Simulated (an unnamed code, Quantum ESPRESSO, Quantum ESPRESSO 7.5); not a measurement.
# Gate doping of 1T-HgF2, 1 layer

Wanted: induced charge and band edges of 1T-HgF2, 1 layer beside a charged plate.

Program: Quantum ESPRESSO 7.5. Level of theory: plane-wave DFT, PBE, GBRV ultrasoft pseudopotentials (geometry by the unnamed code with PAW datasets; geometry under PBE). Results are calculated unless marked as measured.

## Step 1: The structure

The cell holds 3 atoms: 2 F and 1 Hg. Cell: a = 2.568 Å, b = 2.568 Å, c = 24.193 Å, α = 90.0°, β = 90.0°, γ = 120.0°. It derives from HgF2. Vacuum lies along c.

This sheet is a model structure: its symmetry is held, and its stability is not tested here.

## Step 2: Relaxation with the unnamed code

The geometry comes first, from a plane-wave PAW code, so that the later runs on this slab share one structure.

input.yaml reads:

```yaml
crystal:
  lattice:
    - [2.568164, 0.0, 0.0]
    - [-1.284082, 2.2240952651, 0.0]
    - [0.0, 0.0, 24.1925758578]
  atoms:
    - { symbol: F, position: [0.6666666667, 0.3333333333, 0.454684944] }
    - { symbol: Hg, position: [0.0, 0.0, 0.5] }
    - { symbol: F, position: [0.3333333333, 0.6666666667, 0.545315056] }
kpoints:
  mp_grid: { grid: [12, 12, 1] }
hamiltonian:
  xc: pbe
scf:
  occupations: { method: fermi_dirac, width: 0.05 }
  convergence: { dr2_threshold: 1.0e-08 }
efield:
  axis: 3
  dipole_correction: true
  ramp_position: 0.97
  ramp_width: 0.04
relax:
  f_tol: 0.01
  cell: { fix: [c, alpha, beta] }
output:
  write_potential: true
  write_density: true
  volumetric_format: npy
```

Command:

```bash
dft run input.yaml --threads 4 --pin off --max-ram 8192MiB --backend cpu --events-out ev --progress --plain --runs-dir out
```

Numbers of over 12 decimals in the logs are rounded to 6 here.

The program printed:

```text
Warning: relax.cell: scf.convergence.dr2_threshold = 1e-8 eV is looser than the 3e-10 eV advised for a relaxation that steers and ends on the stress (1e-10 eV for each atom of the cell: 3). What an SCF threshold leaves in a stress goes as its square root, and in the free energy as the threshold itself, and one threshold admits the most on a small cell: [figures from the program's tests cut] Set scf.convergence.dr2_threshold to 3e-10 eV or tighter. The threshold is an SCF's pass mark: one that does not reach it within its budget of iterations ends unconverged, or closes short of it on a stop that the run arms, and scf.convergence.dr2_threshold's page says what that costs each kind of run
Engine: dft, aarch64-unknown-linux-gnu
Pseudopotentials: kind: paw
Pseudopotential: F, paw, valence charge 7, recommended cutoff 420 eV (normal), F.paw
Pseudopotential: Hg, paw, valence charge 20, recommended cutoff 420 eV (normal), Hg.paw
Functional definition: PBE
  parameter kappa = 0.804
  parameter beta = 0.066725
  exchange = pbe_x(kappa = kappa, mu = beta*pi^2/3)
  correlation = pbe_c(beta = beta)
Crystal: 3 atoms, lattice volume = 138.184 Å³
Basis set: ecut = 420 eV, 2751 PW (Γ), exchange–correlation on 36×36×324 points (8 copies of the dense FFT grid, shifted against one another)
Bands: 21, of which v1, the nominal top of the filled ones, is band 17 counted from 1 (16 counted from 0)
Symmetry: 6 space group operations
k-points: 19 of 144 (time reversal used)
Non-local potential: F, projectors of the file, l = 0: 2, l = 1: 2, l = 2: 1
Non-local potential: Hg, projectors of the file, l = 0: 3, l = 1: 2, l = 2: 2, l = 3: 1
PAW form: soft (Blöchl's): semilocal exchange-correlation on the pseudo side does not see the compensation charge
PAW one-centre angular grid: F, 110 points (default); XC on 64 Gauss nodes
PAW one-centre angular grid: Hg, 590 points (default); XC on 64 Gauss nodes
Initial density: superposition of atomic densities (neutral atoms: chi_scale 0, normalization atom), corrected by the library's trained network
Initial wavefunctions: pseudopotential atomic-orbital guess
Functional: x = pbe(κ = 0.804, μ = 0.219515), c = pbe(β = 0.066725)
SCF iter   1: F=—  HF=-15413.643828 eV  |F-HF|=—  |Δ(HF+E_count)|=         —  Δρ=1.36e-2  dr2=1.34e-1  ethr=1.77e-3  p=-0.000 e·Å  D=-1.58e-5 V/Å  ΔV_dip=0.00 eV  dr2_dipole=4.13e-9  V_vac-E_F(+/−)=4.96/4.96 eV  ⟨swp⟩=9.6  Hψ=2741  notcnv=0
efield: sawtooth ramp at fractional position 0.9700 (set: `efield.ramp_position`, or a place that a band, a saddle search or an elastic batch's reference lends), width 0.0400; the density the first Hamiltonian is built on has a dipole p = -0.000 e·Å; the dipole correction subtracts the counter field D = -1.58e-5 V/Å, which shifts the + side's vacuum level by +0.00 eV against the − side's; the planar-averaged density in the ramp window peaks in size at 1.8e-5 e/Å³
preconditioner: auto → none  [insulator: Δε(μ)=1.568 eV  Ē_g=18.563 eV  σ=0.050 eV  W_gap=1.00  n_scr=16 (ndim 8)  ℏωp=16.1 eV  f_vac=0.799  D(μ)=0.00/eV (n_scr^D=0)  ε∞_Penn≈1.8]
SCF iter   2: F=—  HF=-15413.609985 eV  |F-HF|=—  |Δ(HF+E_count)|=   3.38e-2  Δρ=4.77e-3  dr2=6.13e-3  ethr=3.94e-4  p=0.000 e·Å  D=3.62e-5 V/Å  ΔV_dip=-0.00 eV  dr2_dipole=1.44e-8  V_vac-E_F(+/−)=4.22/4.22 eV  ⟨swp⟩=4.5  Hψ=1228  notcnv=0
SCF iter   3: F=—  HF=-15413.612244 eV  |F-HF|=—  |Δ(HF+E_count)|=   2.26e-3  Δρ=2.06e-3  dr2=1.15e-3  ethr=1.80e-5  p=-0.000 e·Å  D=-6.91e-5 V/Å  ΔV_dip=0.00 eV  dr2_dipole=3.34e-8  V_vac-E_F(+/−)=4.28/4.28 eV  ⟨swp⟩=3.4  Hψ=754  notcnv=0
SCF iter   4: F=—  HF=-15413.612838 eV  |F-HF|=—  |Δ(HF+E_count)|=   5.94e-4  Δρ=5.09e-4  dr2=2.57e-4  ethr=3.37e-6  p=0.000 e·Å  D=2.37e-4 V/Å  ΔV_dip=-0.01 eV  dr2_dipole=4.74e-7  V_vac-E_F(+/−)=4.27/4.28 eV  ⟨swp⟩=3.2  Hψ=1016  notcnv=0
SCF iter   5: F=—  HF=-15413.612760 eV  |F-HF|=—  |Δ(HF+E_count)|=   7.77e-5  Δρ=9.20e-5  dr2=5.01e-6  ethr=7.54e-7  p=-0.000 e·Å  D=-1.44e-4 V/Å  ΔV_dip=0.00 eV  dr2_dipole=1.55e-7  V_vac-E_F(+/−)=4.27/4.27 eV  ⟨swp⟩=2.7  Hψ=829  notcnv=0
SCF iter   6: F=—  HF=-15413.612675 eV  |F-HF|=—  |Δ(HF+E_count)|=   8.51e-5  Δρ=6.04e-5  dr2=1.14e-5  ethr=1.47e-8  p=0.000 e·Å  D=3.80e-4 V/Å  ΔV_dip=-0.01 eV  dr2_dipole=1.21e-6  V_vac-E_F(+/−)=4.27/4.28 eV  ⟨swp⟩=3.2  Hψ=965  notcnv=0
SCF iter   7: F=—  HF=-15413.612673 eV  |F-HF|=—  |Δ(HF+E_count)|=   2.45e-6  Δρ=1.18e-5  dr2=2.91e-7  ethr=1.47e-8  p=-0.000 e·Å  D=-5.22e-5 V/Å  ΔV_dip=0.00 eV  dr2_dipole=1.82e-8  V_vac-E_F(+/−)=4.27/4.27 eV  ⟨swp⟩=3.4  Hψ=762  notcnv=0
SCF iter   8: F=-15413.612672 eV  HF=-15413.612672 eV  |F-HF|=8.28e-10  |Δ(HF+E_count)|=   8.05e-8  Δρ=3.61e-6  dr2=8.07e-9  ethr=2.94e-11  p=-0.000 e·Å  D=-6.26e-6 V/Å  ΔV_dip=0.00 eV  dr2_dipole=2.00e-11  V_vac-E_F(+/−)=4.27/4.27 eV  ⟨swp⟩=10.3  Hψ=3710  notcnv=0
SCF 1 converged in 8 iterations: F = -15413.612672 eV  dr2 = 8.07e-9
  greatest PAW one-centre occupation: 1.003 electrons in one spin orbital (limit 2), on the Hg atom at site 1 (counted from 0), in its partial waves of l = 1
relax step   1: F+E_penalty+E_count = -15413.61267250 eV  Δ(F+E_penalty+E_count) = +0.000e0 eV  max|allowed force component| = 2.048e1 eV/Å  Δτ_max = 0.0000 Å  P = +60.824 GPa  Ω = 138.184 Å³  fix = [c, alpha, beta]  reactions: c +52.068 GPa  (8 SCF iters, accepted)
Crystal: 3 atoms, lattice volume = 146.890 Å³
Basis set: ecut = 420 eV, 2955 PW (Γ), exchange–correlation on 36×36×324 points (8 copies of the dense FFT grid, shifted against one another)
Initial density: handed on by an earlier stage of this run
Initial wavefunctions: those handed on with the density
iter 1 solved again at ethr=1.73e-3 eV; its pass at ethr=3.10e-3 eV (dr2=5.88e-1 eV) is discarded
SCF iter   1: F=—  HF=-15422.038641 eV  |F-HF|=—  |Δ(HF+E_count)|=         —  Δρ=2.32e-2  dr2=5.86e-1  ethr=1.73e-3  p=-0.000 e·Å  D=-5.16e-6 V/Å  ΔV_dip=0.00 eV  dr2_dipole=5.16e-11  V_vac-E_F(+/−)=5.35/5.35 eV  ⟨swp⟩=1.0  Hψ=2761  notcnv=0
efield: sawtooth ramp at fractional position 0.9700 (set: `efield.ramp_position`, or a place that a band, a saddle search or an elastic batch's reference lends), width 0.0400; the density the first Hamiltonian is built on has a dipole p = -0.000 e·Å; the dipole correction subtracts the counter field D = -5.16e-6 V/Å, which shifts the + side's vacuum level by +0.00 eV against the − side's; the planar-averaged density in the ramp window peaks in size at 5.4e-6 e/Å³
[...]
relax step  16: F+E_penalty+E_count = -15428.59873246 eV  Δ(F+E_penalty+E_count) = -3.696e-3 eV  max|allowed force component| = 3.555e-3 eV/Å  Δτ_max = 0.0087 Å  P = -0.001 GPa  Ω = 277.973 Å³  energy of the carried Pulay correction = -4.114e-2 eV  fix = [c, alpha, beta]  reactions: c -0.025 GPa  (6 SCF iters, accepted)
relax step  17: F+E_penalty+E_count = -15428.65628307 eV  Δ(F+E_penalty+E_count) = -5.755e-2 eV  max|allowed force component| = 8.473e-4 eV/Å  Δτ_max = 0.0000 Å  P = +0.186 GPa  Ω = 277.973 Å³  fix = [c, alpha, beta]  reactions: c +0.001 GPa  stress off target by 2.78e-1 GPa on what of the cell is left free  SCF on the basis re-selected at this cell (its energy is not comparable with the rows above)  (7 SCF iters)
relax step  18: F+E_penalty+E_count = -15428.65873992 eV  Δ(F+E_penalty+E_count) = -2.457e-3 eV  max|allowed force component| = 1.064e-3 eV/Å  Δτ_max = 0.0251 Å  P = +0.053 GPa  Ω = 283.039 Å³  energy of the carried Pulay correction = -3.171e-3 eV  fix = [c, alpha, beta]  reactions: c +0.003 GPa  (8 SCF iters, accepted)
relax step  19: F+E_penalty+E_count = -15428.65787311 eV  Δ(F+E_penalty+E_count) = +8.668e-4 eV  max|allowed force component| = 2.252e-4 eV/Å  Δτ_max = 0.0101 Å  P = +0.005 GPa  Ω = 285.020 Å³  energy of the carried Pulay correction = -4.552e-3 eV  fix = [c, alpha, beta]  reactions: c +0.006 GPa  (6 SCF iters, accepted)
iter 1 solved again at ethr=8.68e-7 eV; its pass at ethr=3.10e-3 eV (dr2=2.95e-4 eV) is discarded
SCF iter   1: F=—  HF=-15428.659825 eV  |F-HF|=—  |Δ(HF+E_count)|=         —  Δρ=1.73e-4  dr2=7.68e-6  ethr=8.68e-7  p=-0.000 e·Å  D=-3.53e-6 V/Å  ΔV_dip=0.00 eV  dr2_dipole=2.55e-11  V_vac-E_F(+/−)=7.18/7.18 eV  ⟨swp⟩=3.3  Hψ=3117  notcnv=0
efield: sawtooth ramp at fractional position 0.9700 (set: `efield.ramp_position`, or a place that a band, a saddle search or an elastic batch's reference lends), width 0.0400; the density the first Hamiltonian is built on has a dipole p = -0.000 e·Å; the dipole correction subtracts the counter field D = -3.53e-6 V/Å, which shifts the + side's vacuum level by +0.00 eV against the − side's; the planar-averaged density in the ramp window peaks in size at 2.8e-6 e/Å³
preconditioner: auto → none  [insulator: Δε(μ)=1.849 eV  Ē_g=13.147 eV  σ=0.050 eV  W_gap=1.00  n_scr=14 (ndim 8)  ℏωp=11.2 eV  f_vac=0.814  D(μ)=0.00/eV (n_scr^D=0)  ε∞_Penn≈1.7]
SCF iter   2: F=—  HF=-15428.661746 eV  |F-HF|=—  |Δ(HF+E_count)|=   1.92e-3  Δρ=8.21e-5  dr2=3.90e-6  ethr=2.26e-8  p=-0.000 e·Å  D=-6.91e-7 V/Å  ΔV_dip=0.00 eV  dr2_dipole=6.78e-11  V_vac-E_F(+/−)=7.18/7.18 eV  ⟨swp⟩=2.0  Hψ=718  notcnv=0
SCF iter   3: F=—  HF=-15428.662362 eV  |F-HF|=—  |Δ(HF+E_count)|=   6.16e-4  Δρ=4.78e-5  dr2=1.08e-6  ethr=1.15e-8  p=-0.000 e·Å  D=-5.08e-6 V/Å  ΔV_dip=0.00 eV  dr2_dipole=1.40e-10  V_vac-E_F(+/−)=7.18/7.18 eV  ⟨swp⟩=2.5  Hψ=617  notcnv=0
SCF iter   4: F=—  HF=-15428.662736 eV  |F-HF|=—  |Δ(HF+E_count)|=   3.73e-4  Δρ=4.87e-6  dr2=1.55e-8  ethr=3.19e-9  p=0.000 e·Å  D=6.55e-7 V/Å  ΔV_dip=-0.00 eV  dr2_dipole=2.06e-10  V_vac-E_F(+/−)=7.18/7.18 eV  ⟨swp⟩=2.3  Hψ=856  notcnv=0
SCF iter   5: F=—  HF=-15428.662747 eV  |F-HF|=—  |Δ(HF+E_count)|=   1.17e-5  Δρ=3.29e-6  dr2=2.98e-8  ethr=2.94e-11  p=-0.000 e·Å  D=-1.04e-5 V/Å  ΔV_dip=0.00 eV  dr2_dipole=1.33e-9  V_vac-E_F(+/−)=7.18/7.18 eV  ⟨swp⟩=14.7  Hψ=3097  notcnv=0
SCF iter   6: F=-15428.662749 eV  HF=-15428.662749 eV  |F-HF|=4.85e-7  |Δ(HF+E_count)|=   1.57e-6  Δρ=9.46e-7  dr2=2.23e-9  ethr=2.94e-11  p=-0.000 e·Å  D=-3.89e-7 V/Å  ΔV_dip=0.00 eV  dr2_dipole=9.55e-11  V_vac-E_F(+/−)=7.18/7.18 eV  ⟨swp⟩=8.2  Hψ=2766  notcnv=0
SCF 20 converged in 6 iterations: F = -15428.662749 eV  dr2 = 2.23e-9
relax step  20: F+E_penalty+E_count = -15428.66274926 eV  Δ(F+E_penalty+E_count) = -4.876e-3 eV  max|allowed force component| = 6.869e-4 eV/Å  Δτ_max = 0.0000 Å  P = +0.012 GPa  Ω = 285.020 Å³  fix = [c, alpha, beta]  reactions: c +0.001 GPa  stress off target by 1.74e-2 GPa on what of the cell is left free  SCF on the basis re-selected at this cell (its energy is not comparable with the rows above)  (6 SCF iters)
basis re-selected at this cell: Δ(F+E_penalty+E_count) = -4.876e-3 eV, ΔP = +0.007 GPa vs the last step (what re-selecting the basis moved, of the pressure what is left beyond the Pulay correction that the steps carried, after the strain that the cell walked since its last selection, with what the two solves' SCF thresholds leave and, on support functions, any second-order correction that the steps lacked; it is no m [...]
WARN: The output density's exchange-correlation potential varies sharply where the density is thin. Do not read a vacuum level from v_tot or v_xc, or from such a field of the output density. On a cell that repeats whose density bears no net charge and no dipole along the vacuum's axis use v_es (v_loc + v_h of the components); under efield.dipole_correction with no amplitude use v_es + v_field, which holds any externa [...]
SCF converged after 6 iterations
Free energy (F): -15428.662749 eV
Harris-Foulkes:  -15428.662749 eV  (|F-HF|=4.85e-7)
Internal energy: -15428.662749 eV  (E = F + TS)
E sigma→0 (E₀):  -15428.662749 eV
Fermi energy:    -4.900661 eV
Dipole field:    D = -0.000011 V/Å  (p = -0.000018 e·Å, saw-weighted, corrected)
Work function:   Φ+ = 7.1805 eV   Φ− = 7.1802 eV
Levels:          The Fermi level and band energies are counted from a zero that moves with the ramp; work functions are not
--- Per-component energies (eV) ---
  E_band       = -926.454491
  E_kinetic    = 1010.900003
  E_local      = -32092.718369  (includes V_loc(G=0)·N_el)
  E_nonlocal   = 223.966914
  E_hartree    = 15482.427174
  E_xc         = -376.358736
  E_vxc        = -461.922093  (∫ρ·V_xc dr)
  E_paw        = -10345.247890  (= ΣΔE_a)
  E_vpaw       = -571.541768  (= ΣTr[D̂ρ^β])
  E_aug_tail   = 0.005281  (compensation charges beyond the density's cutoff)
  E_efield     = 0.000000  (sawtooth field / dipole correction)
  E_vefield    = 0.000094  (∫n·V_field dr)
  E_ewald      = 10668.362874
  E_smearing   = -0.000000  (= −TS)
  E_closure    = -0.000000  (closes the sum)
  Σ components = -15428.662749   (vs F -15428.662749, Δ=0.00e0)
--- Forces (eV/Å), atoms counted from 1 ---
  atom   1  F     -0.00000000     0.00000000    -0.00066290
  atom   2  Hg    -0.00000000     0.00000000    -0.00003638
  atom   3  F      0.00000000     0.00000000     0.00068076
  max |Σ_I F_I| component: 1.85e-5 eV/Å
--- Stress (GPa, compression-positive) ---
        0.017436       0.000000      -0.000000
        0.000000       0.017436       0.000000
        0.000000       0.000000       0.000612
  P = ⅓ Tr σ = 0.0118 GPa (0.118 kbar)
--- Band table (eV; the first three rows and the last of 19) ---
  k-point 0: bands = [... 13 lower, -7.7537, -7.3835, -5.8792, -5.8792, -4.0305, 0.5576, 2.0869, 2.4950]
  k-point 1: bands = [... 13 lower, -7.5365, -7.3507, -5.9816, -5.9060, -3.8626, 0.6873, 2.1802, 2.5913]
  k-point 2: bands = [... 13 lower, -7.4602, -7.2777, -6.2425, -5.9678, -3.4036, 1.0480, 2.4542, 2.8785]
  k-point 18: bands = [... 13 lower, -7.8240, -7.8240, -6.4958, -6.4958, -1.0383, 3.7823, 4.0866, 4.0866]
--- Relaxed structure (16 steps of the walk, 16 accepted, 4 SCFs on fresh bases) ---
  F+E_penalty+E_count = -15428.66274926 eV   max|allowed force component| = 6.869e-4 eV/Å   (the final SCF, on the basis selected at the relaxed cell)
  cell:  # Å, volume = 285.0199 Å³
    - [3.688342, 0, 0]
    - [-1.844171, 3.194198, 0]
    - [0, 0, 24.1925758578]
  atoms:
    - { symbol: F, position: [0.666667, 0.333333, 0.458700] }
    - { symbol: Hg, position: [0, 0, 0.500000] }
    - { symbol: F, position: [0.333333, 0.666667, 0.541300] }
```

Run time: 31 s. Hardware: 4 threads of Arm Neoverse V2, shared host; peak memory 0.56 GiB.

Step by step:

```tsv
step	energy less that of the first step (eV)	largest force component (eV/Å)	pressure (GPa)	volume (Å³)
1	0.0000	20.4821	60.82	138.18
2	-8.1879	9.8561	30.54	146.89
3	-11.8825	3.8306	13.17	160.21
4	-13.0719	1.4762	5.15	175.20
5	-13.3725	0.4018	0.19	190.50
6	-13.3890	0.1152	-0.24	189.69
7	-13.3907	0.0073	-0.45	189.46
8*	-13.9141	0.0145	2.84	189.46
9	-14.2560	0.0630	1.94	205.55
10	-14.4882	0.0846	1.01	222.75
11	-14.5742	0.0953	-0.14	240.26
12	-14.5733	0.0066	-0.16	243.04
13*	-14.8368	0.0178	1.11	243.04
14	-14.9566	0.1614	0.32	261.18
15	-14.9824	0.0130	-0.10	280.10
16	-14.9861	0.0036	0.00	277.97
17*	-15.0436	0.0008	0.19	277.97
18	-15.0461	0.0011	0.05	283.04
19	-15.0452	0.0002	0.00	285.02
20*	-15.0501	0.0007	0.01	285.02
```

Relaxation steps marked * repeat the geometry before them on a plane-wave basis chosen anew for their cell, so energy and pressure can jump there.

Forces are held to the 6 operations that the run works with; a distortion that breaks them can't arise in this run.

```tsv
cell as run	before	after	change
a (Å)	2.568	3.688	+43.6 %
b (Å)	2.568	3.688	+43.6 %
```

The atoms that moved most (Å, along periodic axes as changes of fractional coordinates times the final cell, across vacuum about the mean position):

```tsv
atom	dx	dy	dz	length
F1	0.000	0.000	0.097	0.097
F3	0.000	0.000	-0.097	0.097
```

The relaxed structure:

```cif
data_structure
_symmetry_space_group_name_H-M 'P 1'
_symmetry_Int_Tables_number 1
_cell_length_a 3.6883
_cell_length_b 3.6883
_cell_length_c 24.1926
_cell_angle_alpha 90.000
_cell_angle_beta 90.000
_cell_angle_gamma 120.000
_cell_volume 285.02
loop_
_atom_site_label
_atom_site_type_symbol
_atom_site_fract_x
_atom_site_fract_y
_atom_site_fract_z
_atom_site_occupancy
F1 F 0.66667 0.33333 0.45870 1
Hg2 Hg 0.00000 0.00000 0.50000 1
F3 F 0.33333 0.66667 0.54130 1
```

This step gave:

```
free energy                                                      : -15428.6627 eV
Fermi energy                                                     : -4.901 eV
gap by band count                                                : 1.849 eV
symmetry operations                                              : 6
dipole along the normal                                          : -1.80e-5 e·Å
vacuum level at the upper face over a Fermi level inside the gap : 7.180 eV
vacuum level at the lower face over a Fermi level inside the gap : 7.180 eV
```

(Part 1 of 7 ends here.)

[Logs are printed without paths, hosts, clocks, repeated set-up lines and the standing remarks that a program may print on its own settings, such as how far it seeks lower states.]

[Hosts, paths, dates, database ids (printed as entryN), source tags and the programs' standing remarks are cut or masked in the printed files.]

[Maps of the electrostatic potential energy from the unnamed code leave out the sawtooth potential of an applied field or a dipole correction, so their vacuum need not be flat; planar profiles and work functions include it.]
